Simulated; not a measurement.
# The Zr2N(OH)2 MXene monolayer between two gates

How does the Zr2N(OH)2 MXene monolayer take up charge from its gate?

Program: an electronic-structure code. Level of theory: plane-wave DFT, LDA, built-in PAW. Results are calculated unless marked as measured.

## (1) The starting structure

The cell holds 7 atoms: 2 H, 2 O, 2 Zr and 1 N. Its edges and angles: a = 3.217 Å, b = 3.217 Å, c = 44.985 Å, α = 90.0°, β = 90.0°, γ = 120.0°. Vacuum lies along c.

## (2) Relaxation

The starting cell is a guess, so the in-plane lattice and the atoms are relaxed first, with the slab cut off from its images along the normal.

input.yaml

```yaml
crystal:
  lattice:
    - [3.2175, 0.0, 0.0]
    - [-1.60875, 2.7864367367, 0.0]
    - [0.0, 0.0, 44.9846026417]
  atoms:
    - { symbol: H, position: [0.3333333333, 0.6666666667, 0.4223667407] }
    - { symbol: O, position: [0.3333333333, 0.6666666667, 0.4441519726] }
    - { symbol: Zr, position: [0.6666666667, 0.3333333333, 0.4717783485], spin: 1.0 }
    - { symbol: "N", position: [0.0, 0.0, 0.5] }
    - { symbol: Zr, position: [0.3333333333, 0.6666666667, 0.5282216515], spin: 1.0 }
    - { symbol: O, position: [0.6666666667, 0.3333333333, 0.5558480274] }
    - { symbol: H, position: [0.6666666667, 0.3333333333, 0.5776332593] }
  periodic: [true, true, false]
magnetization:
  spin_polarized: true
kpoints:
  mp_grid: { grid: [12, 12, 1] }
hamiltonian:
  xc: lda
scf:
  occupations: { method: fermi_dirac, width: 0.05 }
  convergence: { dr2_threshold: 1.0e-09 }
relax:
  f_tol: 0.004
  max_steps: 90
  cell: {}
output:
  write_potential: true
  write_density: true
  volumetric_format: npy
```

Launch:

```bash
> dft run input.yaml --threads 4 --pin off --max-ram 12288MiB --backend cpu --events-out ev --progress --plain --runs-dir out
```

Numbers of over 12 decimals in the logs are rounded to 6 here.

Log:

```text
Warning: relax.cell: scf.convergence.dr2_threshold = 1e-9 eV is looser than the 2.42653890121e-10 eV advised for a relaxation that steers and ends on the stress (1e-10 eV for each atom of the cell: 7, times the square of relax.cell.stress_2d_tol = 0.05 N/m over 17.0 Å (the atoms' height at the walk's start and 5 Å past either face), 2.944e-2 GPa, over a crystal's default 0.05). What an SCF threshold leaves in a stress goes as its square root, and in the free energy as the threshold itself, and one threshold admits the most on a small cell: [figures from the program's tests cut] Set scf.convergence.dr2_threshold to 2.42653890121e-10 eV or tighter. [rest of the remark cut]
Engine: dft, aarch64-unknown-linux-gnu
Pseudopotentials: kind: paw
Pseudopotential: H, paw, valence charge 1, recommended cutoff 420 eV (normal), H.paw
Pseudopotential: O, paw, valence charge 6, recommended cutoff 420 eV (normal), O.paw
Pseudopotential: Zr, paw, valence charge 12, recommended cutoff 420 eV (normal), Zr.paw
Pseudopotential: N, paw, valence charge 5, recommended cutoff 420 eV (normal), N.paw
Functional definition: SPW92
  exchange = slater_x
  correlation = pw_c
Crystal: 7 atoms, lattice volume = 403.303 Å³
Basis set: ecut = 420 eV, 8011 PW (Γ)
Bands: 30, of which v1, the nominal top of the filled ones, is band 22 counted from 1 (21 counted from 0)
Symmetry: 12 space group operations
Space group: P-3m1 (ITA 164), of the structure as read, at distance tolerance 7.4e-5 Å
Magnetic group: BNS 164.85 (UNI 1315), of the structure as read, at distance tolerance 7.4e-5 Å
k-points: 19 of 144
Non-local potential: H, projectors of the file, l = 0: 2, l = 1: 1
Non-local potential: O, projectors of the file, l = 0: 2, l = 1: 2, l = 2: 1
Non-local potential: Zr, projectors of the file, l = 0: 3, l = 1: 2, l = 2: 2, l = 3: 2
Non-local potential: N, projectors of the file, l = 0: 2, l = 1: 2, l = 2: 1
PAW form: soft (Blöchl's): semilocal exchange-correlation on the pseudo side does not see the compensation charge
PAW frozen core: O, regenerated for the run's functional, and the local potential with it (the file was generated under x = pbe(κ = 0.804, μ = 0.219515), c = pbe(β = 0.066725))
PAW frozen core: Zr, regenerated for the run's functional, and the local potential with it (the file was generated under x = pbe(κ = 0.804, μ = 0.219515), c = pbe(β = 0.066725))
PAW frozen core: N, regenerated for the run's functional, and the local potential with it (the file was generated under x = pbe(κ = 0.804, μ = 0.219515), c = pbe(β = 0.066725))
PAW one-centre angular grid: H, 110 points (default); XC on 64 Gauss nodes
PAW one-centre angular grid: O, 110 points (default); XC on 64 Gauss nodes
PAW one-centre angular grid: Zr, 590 points (default); XC on 64 Gauss nodes
PAW one-centre angular grid: N, 110 points (default); XC on 64 Gauss nodes
Initial density: superposition of atomic densities (neutral atoms: chi_scale 0, normalization atom)
Starting moments: Σ|m| = 2 μB on 2 of 7 sites
Initial wavefunctions: pseudopotential atomic-orbital guess
Functional: x = slater, c = lda
SCF iter   1: F=—  HF=-9684.123456 eV  |F-HF|=—  |Δ(HF+E_count)|=         —  Δρ=3.12e-2 (↑3.12e-2 ↓3.07e-2)  dr2=2.58e1  dr2_m=1.56e-1  M=0.593 μB ∫|m|=0.679 μB  β_m=0.30  ethr=3.10e-3  ⟨swp⟩=16.5  Hψ=8577  notcnv=0  defer=3
Mixer restart at iter 1: flushing history
preconditioner: auto → LDOS  [metal: Δε(μ)=0.076 eV  Ē_g=11.453 eV  σ=0.050 eV  W_gap=0.33  n_scr=26 (ndim 8)  ℏωp=8.9 eV  f_vac=0.785  D(μ)=1.69/eV (n_scr^D=12)]
spin=Collinear: LDOS preconditioning applied to the charge; magnetization (m = ρ↑ − ρ↓) channel mixes plain (no charge-response kernel on spin).
SCF iter   2: F=—  HF=-9678.221354 eV  |F-HF|=—  |Δ(HF+E_count)|=    5.90e0  Δρ=1.45e-2 (↑1.45e-2 ↓1.33e-2)  dr2=5.22e0  dr2_m=1.03e-1  M=0.411 μB ∫|m|=0.505 μB  β_m=0.40  ethr=3.10e-3  ⟨swp⟩=5.2  Hψ=3040  notcnv=0  defer=79
SCF iter   3: F=—  HF=-9677.833323 eV  |F-HF|=—  |Δ(HF+E_count)|=   3.88e-1  Δρ=9.00e-3 (↑9.00e-3 ↓6.08e-3)  dr2=6.56e0  dr2_m=3.15e-2  M=0.267 μB ∫|m|=0.349 μB  β_m=0.52  ethr=3.10e-3  ⟨swp⟩=7.3  Hψ=3496  notcnv=0  defer=74
SCF iter   4: F=—  HF=-9677.510858 eV  |F-HF|=—  |Δ(HF+E_count)|=   3.22e-1  Δρ=5.51e-3 (↑5.51e-3 ↓4.01e-3)  dr2=1.72e0  dr2_m=1.56e-2  M=0.196 μB ∫|m|=0.268 μB  β_m=0.68  ethr=3.10e-3  ⟨swp⟩=4.4  Hψ=2219  notcnv=0  defer=62
SCF iter   5: F=—  HF=-9677.431036 eV  |F-HF|=—  |Δ(HF+E_count)|=   7.98e-2  Δρ=2.16e-3 (↑2.16e-3 ↓1.19e-3)  dr2=1.98e-1  dr2_m=2.97e-3  M=0.094 μB ∫|m|=0.132 μB  β_m=0.64  ethr=3.10e-3  ⟨swp⟩=4.6  Hψ=2421  notcnv=0  defer=81
SCF iter   6: F=—  HF=-9677.437711 eV  |F-HF|=—  |Δ(HF+E_count)|=         —  Δρ=7.53e-4 (↑7.53e-4 ↓6.45e-4)  dr2=1.72e-2  dr2_m=1.08e-3  M=0.011 μB ∫|m|=0.031 μB  β_m=0.64  ethr=4.61e-4  ⟨swp⟩=5.7  Hψ=2745  notcnv=0  defer=58
SCF iter   7: F=—  HF=-9677.437370 eV  |F-HF|=—  |Δ(HF+E_count)|=   3.40e-4  Δρ=3.52e-4 (↑3.19e-4 ↓3.52e-4)  dr2=2.26e-2  dr2_m=1.91e-4  M=0.006 μB ∫|m|=0.015 μB  β_m=0.64  ethr=4.01e-5  ⟨swp⟩=3.2  Hψ=2044  notcnv=0  defer=57
SCF iter   8: F=—  HF=-9677.435123 eV  |F-HF|=—  |Δ(HF+E_count)|=   2.25e-3  Δρ=1.62e-4 (↑1.58e-4 ↓1.62e-4)  dr2=1.43e-3  dr2_m=9.27e-6  M=0.001 μB ∫|m|=0.003 μB  β_m=0.82  ethr=4.01e-5  ⟨swp⟩=3.2  Hψ=1641  notcnv=0  defer=57
SCF iter   9: F=—  HF=-9677.435286 eV  |F-HF|=—  |Δ(HF+E_count)|=   1.63e-4  Δρ=1.11e-4 (↑1.11e-4 ↓1.05e-4)  dr2=5.23e-4  dr2_m=1.27e-6  M=0.001 μB ∫|m|=0.001 μB  β_m=0.76  ethr=3.33e-6  ⟨swp⟩=3.2  Hψ=2280  notcnv=0  defer=55
SCF iter  10: F=—  HF=-9677.435250 eV  |F-HF|=—  |Δ(HF+E_count)|=   3.58e-5  Δρ=3.43e-5 (↑3.43e-5 ↓3.41e-5)  dr2=5.00e-5  dr2_m=5.74e-7  M=0.000 μB ∫|m|=0.001 μB  β_m=0.82  ethr=1.22e-6  ⟨swp⟩=3.2  Hψ=1993  notcnv=0  defer=55
SCF iter  11: F=—  HF=-9677.435261 eV  |F-HF|=—  |Δ(HF+E_count)|=   1.11e-5  Δρ=1.58e-5 (↑1.58e-5 ↓1.42e-5)  dr2=8.86e-6  dr2_m=6.73e-8  M=0.000 μB ∫|m|=0.001 μB  β_m=0.76  ethr=1.16e-7  ⟨swp⟩=3.8  Hψ=2490  notcnv=0  defer=55
SCF iter  12: F=—  HF=-9677.435262 eV  |F-HF|=—  |Δ(HF+E_count)|=   9.19e-7  Δρ=5.82e-6 (↑5.82e-6 ↓5.06e-6)  dr2=1.33e-6  dr2_m=1.45e-8  M=0.000 μB ∫|m|=0.000 μB  β_m=0.77  ethr=2.06e-8  ⟨swp⟩=3.9  Hψ=2440  notcnv=0  defer=55
SCF iter  13: F=—  HF=-9677.435263 eV  |F-HF|=—  |Δ(HF+E_count)|=   2.70e-7  Δρ=2.33e-6 (↑2.24e-6 ↓2.33e-6)  dr2=8.30e-8  dr2_m=1.81e-9  M=0.000 μB ∫|m|=0.000 μB  β_m=0.72  ethr=3.09e-9  ⟨swp⟩=3.4  Hψ=2058  notcnv=0  defer=55
[...]
SCF 3 converged in 13 iterations: F = -9677.587570 eV  dr2 = 4.72e-11
relax step   3: F+E_penalty+E_count = -9677.58756987 eV  Δ(F+E_penalty+E_count) = -1.523e-1 eV  max|allowed force component| = 2.574e-2 eV/Å  Δτ_max = 0.0689 Å  P = -0.598 N/m  Ω = 403.251 Å³  energy of the carried Pulay correction = +4.293e-5 eV  fix = [c, alpha, beta]  reactions: c -0.000 N/m  (13 SCF iters, accepted)
[...]
relax step   4: F+E_penalty+E_count = -9677.58931920 eV  Δ(F+E_penalty+E_count) = -1.749e-3 eV  max|allowed force component| = 9.919e-3 eV/Å  Δτ_max = 0.0039 Å  P = -0.183 N/m  Ω = 401.872 Å³  energy of the carried Pulay correction = +1.170e-3 eV  fix = [c, alpha, beta]  reactions: c -0.000 N/m  (10 SCF iters, accepted)
[...]
relax step   5: F+E_penalty+E_count = -9677.58980484 eV  Δ(F+E_penalty+E_count) = -4.856e-4 eV  max|allowed force component| = 8.598e-4 eV/Å  Δτ_max = 0.0007 Å  P = +0.000 N/m  Ω = 401.360 Å³  energy of the carried Pulay correction = +1.590e-3 eV  fix = [c, alpha, beta]  reactions: c +0.000 N/m  (9 SCF iters, accepted)
Initial wavefunctions: pseudopotential atomic-orbital guess (no wavefunctions were taken with the density)
iter 1 solved again at ethr=1.94e-7 eV; its pass at ethr=3.10e-3 eV (dr2=8.34e-5 eV) is discarded
SCF iter   1: F=—  HF=-9677.588323 eV  |F-HF|=—  |Δ(HF+E_count)|=         —  Δρ=9.67e-6 (↑9.67e-6 ↓9.66e-6)  dr2=2.31e-7  dr2_m=1.88e-12  M=0.000 μB ∫|m|=0.000 μB  β_m=0.65  ethr=1.94e-7  ⟨swp⟩=6.7  Hψ=13872  notcnv=0
preconditioner: auto → LDOS  [metal: Δε(μ)=0.055 eV  Ē_g=9.618 eV  σ=0.050 eV  W_gap=0.26  n_scr=22 (ndim 8)  ℏωp=8.9 eV  f_vac=0.784  D(μ)=2.00/eV (n_scr^D=12)]
spin=Collinear: LDOS preconditioning applied to the charge; magnetization (m = ρ↑ − ρ↓) channel mixes plain (no charge-response kernel on spin).
SCF iter   2: F=—  HF=-9677.588229 eV  |F-HF|=—  |Δ(HF+E_count)|=   9.40e-5  Δρ=3.59e-6 (↑3.58e-6 ↓3.59e-6)  dr2=8.42e-8  dr2_m=8.12e-13  M=0.000 μB ∫|m|=0.000 μB  β_m=0.50  ethr=5.37e-10  ⟨swp⟩=4.3  Hψ=3040  notcnv=0
SCF iter   3: F=—  HF=-9677.588229 eV  |F-HF|=—  |Δ(HF+E_count)|=   1.58e-8  Δρ=1.69e-6 (↑1.69e-6 ↓1.69e-6)  dr2=9.22e-9  dr2_m=3.74e-13  M=0.000 μB ∫|m|=0.000 μB  β_m=0.55  ethr=1.96e-10  ⟨swp⟩=2.7  Hψ=1788  notcnv=0
SCF iter   4: F=-9677.588229 eV  HF=-9677.588229 eV  |F-HF|=5.13e-10  |Δ(HF+E_count)|=   3.98e-9  Δρ=2.98e-7 (↑2.94e-7 ↓2.98e-7)  dr2=9.11e-10  dr2_m=2.86e-13  M=0.000 μB ∫|m|=0.000 μB  ethr=2.33e-12  ⟨swp⟩=17.4  Hψ=10820  notcnv=0
the starting moments were not kept: the SCF closed with an absolute magnetisation of 6.0e-6 μB, where they sum to 2 μB in size (2 sites). That is at most 0.1 of that sum. Measured as dr2_m measures the in/out step, that magnetisation stands 1.4e-12 eV from none, at or under the dr2_threshold of 1.0e-9 eV: it is no larger than a step whose dr2_m would equal this threshold.
SCF 6 converged in 4 iterations: F = -9677.588229 eV  dr2 = 9.11e-10
relax step   6: F+E_penalty+E_count = -9677.58822873 eV  Δ(F+E_penalty+E_count) = +1.576e-3 eV  max|allowed force component| = 1.222e-3 eV/Å  Δτ_max = 0.0000 Å  P = -0.024 N/m  Ω = 401.360 Å³  fix = [c, alpha, beta]  reactions: c -0.000 N/m  stress off target by 2.36e-2 N/m on what of the cell is left free  SCF on the basis re-selected at this cell (its energy is not comparable with the rows above)  (4 SCF iters)
basis re-selected at this cell: Δ(F+E_penalty+E_count) = +1.576e-3 eV, ΔP = -0.024 N/m vs the last step (what re-selecting the basis moved, of the pressure what is left beyond the Pulay correction that the steps carried, after the strain that the cell walked since its last selection, with what the two solves' SCF thresholds leave and, on support functions, any second-order correction that the steps lacked; it is no m [...]
WARN: The output density's exchange-correlation potential varies sharply where the density is thin. Do not read a vacuum level from v_tot or v_xc, or from such a field of the output density. On a cell that repeats whose density bears no net charge and no dipole along the vacuum's axis use v_es (v_loc + v_h of the components); under efield.dipole_correction with no amplitude use v_es + v_field, which holds any externa [...]
SCF converged after 4 iterations
Magnetization: 0.0000 μB (21.5000 up, 21.5000 down)
Absolute magnetization: 0.0000 μB (∫|ρ↑−ρ↓|, with the PAW one-centre terms)
Spin contamination: 0.0000 ħ² per cell (⟨S²⟩ above its minimum at these occupations)
Per-site moments (μB) at R_I (Å): [(2.786427589534495e-8, 0.404860), (1.0687777547177265e-7, 0.404860), (1.5849874572319164e-7, 0.911282), (7.12536552764673e-8, 0.911282), (1.584987457570788e-7, 0.911282), (1.0687777548217919e-7, 0.404860), (2.7864275891037843e-8, 0.404860)]
Free energy (F): -9677.588229 eV
Harris-Foulkes:  -9677.588229 eV  (|F-HF|=5.13e-10)
Internal energy: -9677.571907 eV  (E = F + TS)
E sigma→0 (E₀):  -9677.580068 eV
Entropy (-TS):   -0.016321 eV (-2.332 meV/atom)
Fermi energy:    -2.723859 eV
--- Per-component energies (eV) ---
  E_band       = -896.371747
  E_kinetic    = 1185.513867
  E_local      = -173525.002750  (includes V_loc(G=0)·N_el)
  E_nonlocal   = 316.027718
  E_hartree    = 86030.334848
  E_xc         = -546.574853
  E_vxc        = -671.373339  (∫ρ·V_xc dr)
  E_paw        = -6112.191741  (= ΣΔE_a)
  E_vpaw       = -262.215029  (= ΣTr[D̂ρ^β])
  E_aug_tail   = 0.002932  (compensation charges beyond the density's cutoff)
  E_ewald      = 82973.303381
  E_core_change = 1.014689  (= ΣΔE_core)
  E_smearing   = -0.016321  (= −TS)
  E_closure    = -0.000000  (closes the sum)
  Σ components = -9677.588229   (vs F -9677.588229, Δ=0.00e0)
--- Forces (eV/Å), atoms counted from 1 ---
  atom   1  H     -0.00000000     0.00000000    -0.00089302
  atom   2  O     -0.00000000     0.00000000     0.00122222
  atom   3  Zr     0.00000000    -0.00000000    -0.00023001
  atom   4  N      0.00000000     0.00000000     0.00000000
  atom   5  Zr     0.00000000     0.00000000     0.00023001
  atom   6  O      0.00000000    -0.00000000    -0.00122222
  atom   7  H      0.00000000    -0.00000000     0.00089302
  max |Σ_I F_I| component: 1.84e-17 eV/Å
--- 2D stress c σ (N/m, compression-positive) ---
       -0.023613       0.000000       0.000000
        0.000000      -0.023613       0.000000
        0.000000       0.000000      -0.000000
  P = ½ c Tr σ = -0.0236 N/m
--- Band table (eV; the first three rows and the last of 38) ---
  k-point 0 ↑: bands = [... 18 lower, -7.3109, -7.3109, -3.1977, -3.0048, -3.0048, -2.9144, -2.8514, -1.6079, ... 4 higher]
  k-point 1 ↑: bands = [... 18 lower, -7.6009, -7.3889, -3.3630, -3.0773, -2.8455, -2.8381, -2.7021, -1.2612, ... 4 higher]
  k-point 2 ↑: bands = [... 18 lower, -8.2025, -7.5474, -4.0318, -2.7654, -2.6175, -2.3740, -2.2764, -1.0004, ... 4 higher]
  k-point 18 ↓: bands = [... 18 lower, -8.2787, -8.1562, -2.4935, -2.4935, -2.3576, -0.1433, 0.0163, 0.0163, ... 4 higher]
  the weakly bound empty levels are not read free of the cell's end (no_gap_told)
--- Relaxed structure (5 steps of the walk, 4 accepted, 1 SCFs on fresh bases) ---
  F+E_penalty+E_count = -9677.58822873 eV   max|allowed force component| = 1.222e-3 eV/Å   (the final SCF, on the basis selected at the relaxed cell)
  cell:  # Å, volume = 401.3597 Å³
    - [3.209738, 0, 0]
    - [-1.604869, 2.779715, 0]
    - [0, 0, 44.9846026417]
  atoms:
    - { symbol: H, position: [0.333333, 0.666667, 0.422354] }
    - { symbol: O, position: [0.333333, 0.666667, 0.444172] }
    - { symbol: Zr, position: [0.666667, 0.333333, 0.473266] }
    - { symbol: N, position: [0, 0, 0.5] }
    - { symbol: Zr, position: [0.333333, 0.666667, 0.526734] }
    - { symbol: O, position: [0.666667, 0.333333, 0.555828] }
    - { symbol: H, position: [0.666667, 0.333333, 0.577646] }
```

The job ended after 73 s (4 threads of Arm Neoverse V1, shared host; peak memory 0.96 GiB; 4.7 min of CPU time).

Step by step:

| step | energy less that of the first step (eV) | largest force component (eV/Å) | volume (Å³) |
| --- | --- | --- | --- |
| 1 | 0.0000 | 2.2117 | 403.30 |
| 2 | 0.0194 | 2.1798 | 405.46 |
| 3 | -0.1523 | 0.0257 | 403.25 |
| 4 | -0.1541 | 0.0099 | 401.87 |
| 5 | -0.1545 | 0.0009 | 401.36 |
| 6* | -0.1530 | 0.0012 | 401.36 |

Relaxation steps marked * repeat the geometry before them on a plane-wave basis chosen anew for their cell, so energy and pressure can jump there. Relaxation step 2 was tried and not accepted.

The run keeps the 12 symmetry operations that it works with, so distortions that break them were not tested.

```
cell as run  before  after  change
      a (Å)   3.217  3.210  -0.2 %
      b (Å)   3.217  3.210  -0.2 %
```

The atoms that moved most (Å, along periodic axes as changes of fractional coordinates times the final cell, across vacuum about the mean position):

```
atom     dx     dy      dz  length
 Zr5  0.000  0.000  -0.067   0.067
 Zr3  0.000  0.000   0.067   0.067
```

Numbers from this step:

| Item | Value |
| --- | --- |
| energy at zero smearing | -9677.5801 eV |

The lattice constant a goes from 3.217 to 3.210 Å.

[end of part 1 of 3]

[Logs are printed without paths, hosts, clocks, repeated set-up lines and the standing remarks that a program may print on its own settings, such as how far it seeks lower states.]

[Hosts, paths, dates, database ids (printed as entryN), source tags and the programs' standing remarks are cut or masked in the printed files.]

[Maps of the electrostatic potential energy from the program leave out the sawtooth potential of an applied field or a dipole correction, so their vacuum need not be flat; planar profiles and work functions include it.]
